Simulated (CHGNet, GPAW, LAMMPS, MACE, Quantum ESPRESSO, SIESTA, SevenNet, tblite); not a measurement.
## Finding the fault: SIESTA, Cd23Hg13Se20S16 with crystalline order left by the classical run (72 atoms)

Program: SIESTA 5.4.2, a calculation on a cell of 23 Cd, 13 Hg, 20 Se and 16 S, 27.1 Å³ an atom.

Input file input.fdf:

```
SystemLabel cell
NumberOfAtoms 72
NumberOfSpecies 4
%block ChemicalSpeciesLabel
  1 48 Cd
  2 80 Hg
  3 34 Se
  4 16 S
%endblock ChemicalSpeciesLabel
LatticeConstant 1.0 Ang
%block LatticeVectors
  12.49410 0.00000 0.00000
  0.00000 12.49410 0.00000
  0.00000 0.00000 12.49410
%endblock LatticeVectors
PAO.BasisSize DZP
PAO.EnergyShift 0.01 Ry
XC.Functional GGA
XC.Authors PBE
MeshCutoff 300 Ry
%block kgrid_Monkhorst_Pack
  1 0 0 0.0
  0 1 0 0.0
  0 0 1 0.0
%endblock kgrid_Monkhorst_Pack
SolutionMethod diagon
OccupationFunction FD
ElectronicTemperature 580 K
SCF.Mixer.Method Linear
SCF.Mixer.Weight 0.9
SCF.Mixer.History 1
SCF.Mix Hamiltonian
MaxSCFIterations 60
SCF.DM.Tolerance 1e-04
SCF.H.Tolerance 1.0e-3 eV
WriteForces T
Write.HirshfeldPop T
Write.VoronoiPop T
Write.DM F
Write.H F
XML.Write F
AtomicCoordinatesFormat Fractional
%block AtomicCoordinatesAndAtomicSpecies
  0.05686 0.66340 0.79474 1
  0.79325 0.80862 0.34164 1
  0.41832 0.58774 0.85398 1
  0.73861 0.50379 0.23478 1
  0.59513 0.40556 0.64103 1
  0.41348 0.91000 0.28552 1
  0.81756 0.24780 0.39835 1
  0.14047 0.74753 0.40661 1
  0.54955 0.00060 0.87964 1
  0.26318 0.51598 0.57293 1
[... 58 atom lines left out ...]
  0.89292 0.36249 0.25180 4
  0.24311 0.97536 0.17213 4
  0.61341 0.54704 0.78907 4
  0.73843 0.62469 0.39853 4
%endblock AtomicCoordinatesAndAtomicSpecies
```

Command:

```sh
> OMP_NUM_THREADS=1 mpirun -np 2 siesta < input.fdf > output.txt
```

Log:

```text
Version         : 5.4.2
reinit: System Name:
reinit: System Label: cell
initatom: Reading input for the pseudopotentials and atomic orbitals ----------
Species number:   1 Atomic number:   48 Label: Cd
Species number:   2 Atomic number:   80 Label: Hg
Species number:   3 Atomic number:   34 Label: Se
Species number:   4 Atomic number:   16 Label: S
Ground state valence configuration (from tables):   5s02  5p00  4d10  4f00
Ground state valence configuration (from tables):   6s02  6p00  5d10  5f00
Ground state valence configuration (from tables):   4s02  4p04  4d00  4f00
Ground state valence configuration (from tables):   3s02  3p04  3d00  4f00
---- Processing specs for species: Cd
GGA--PBE XC_GGA_X_PBE--XC_GGA_C_PBE pb
Semicore shell(s) with  8 electrons included in the valence for Cd
---- Processing specs for species: Hg
GGA--PBE XC_GGA_X_PBE--XC_GGA_C_PBE pb
Semicore shell(s) with  8 electrons included in the valence for Hg
---- Processing specs for species: Se
GGA--PBE XC_GGA_X_PBE--XC_GGA_C_PBE pb
Semicore shell(s) with 10 electrons included in the valence for Se
[... lines left out ...]
Total number of electrons:  1136.000000
[... lines left out ...]
                     ====================================
                        Single-point calculation
                     ====================================
outcell: Unit cell vectors (Ang):
       12.494100    0.000000    0.000000
        0.000000   12.494100    0.000000
        0.000000    0.000000   12.494100
outcell: Cell vector modules (Ang)   :   12.494100   12.494100   12.494100
outcell: Cell angles (23,13,12) (deg):     90.0000     90.0000     90.0000
outcell: Cell volume (Ang**3)        :   1950.3607
Gamma-point calculation with multiply-connected orbital pairs
Gamma-point calculation with multiply-connected orbital pairs
Folding of H and S implicitly performed
Folding of H and S implicitly performed
new_DM -- step:     1
Initializing Density Matrix...
Attempting to read DM from file... Failed...
DM filled with atomic data:
InitMesh: MESH = 144 x 144 x 144 = 2985984
InitMesh: Mesh cutoff (required, used) =   300.000   367.128 Ry
stepf: Fermi-Dirac step function
        iscf     Eharris(eV)        E_KS(eV)     FreeEng(eV)     dDmax    Ef(eV) dHmax(eV)
   scf:    1  -236799.903532  -238450.464323  -238450.944071  1.399241 -0.357731 74.650359
   scf:    2  -212430.698095  -230880.500775  -230880.687097  7.272414 -2.188805270.565864
   scf:    3   271771.460839   -81855.948687   -81856.076163132.558360-10.556680926.252170
   scf:    4   822431.002133    27032.924426    27032.924425146.234028-34.290969**********
   scf:    5   861745.398098    14824.692036    14824.689842164.800715-87.119256**********
   scf:    6   916936.656227    31821.496409    31821.495336165.157403-55.399368**********
[...]
scf:   13   948650.415820    32563.380780    32563.380778180.876427********************
[...]
scf:   17   973954.187258    37668.595478    37668.587192180.932037********************
[...]
scf:   19   978362.360346    38332.607288    38332.605384179.585822********************
[...]
scf:   57   979131.207003    38539.207954    38539.207954178.582414********************
   scf:   58  1024553.685764    53817.964552    53817.964552178.582414-89.019310**********
   scf:   59   979131.207003    38539.207954    38539.207954178.582414********************
   scf:   60  1024553.685764    53817.964552    53817.964552178.582414-89.019310**********
SCF_NOT_CONV: SCF did not converge in maximum number of steps (required).
SCF_NOT_CONV: SCF did not converge in maximum number of steps (required).
Geom step, scf iteration, dDmax, dHmax:    0    60    178.582414    99.873846
Geom step, scf iteration, dDmax, dHmax:    0    60    178.582414    99.873846
ABNORMAL_TERMINATION
ABNORMAL_TERMINATION
Stopping Program from Node:    1
ABNORMAL_TERMINATION
Stopping Program from Node:    0
ABNORMAL_TERMINATION
Stopping Program from Node:    1
Stopping Program from Node:    0
```

It took 4.4 min on 2 MPI ranks of Arm Neoverse V2, shared host; peak memory 1.4 GiB.

Banners, paths, timers and routine set-up lines are dropped from the logs unmarked, and long logs keep their key lines alone; longer cuts are marked.

**Question.** What is wrong with this input?

Mixing far too strong: mixing weight 0.9 and mixer Linear. The sound run has mixing weight 0.15.

The run ended unconverged.

[Also dropped from logs without a mark: logging warnings of Python, and SIESTA's first energy breakdown and zero terms.]

[Logs are printed without paths, hosts, clocks, repeated set-up lines and the standing remarks that a program may print on its own settings, such as how far it seeks lower states.]

[Hosts, paths, dates, database ids (printed as entryN), source tags and the programs' standing remarks are cut or masked in the printed files.]

[This study's Quantum ESPRESSO runs used version 7.5.]
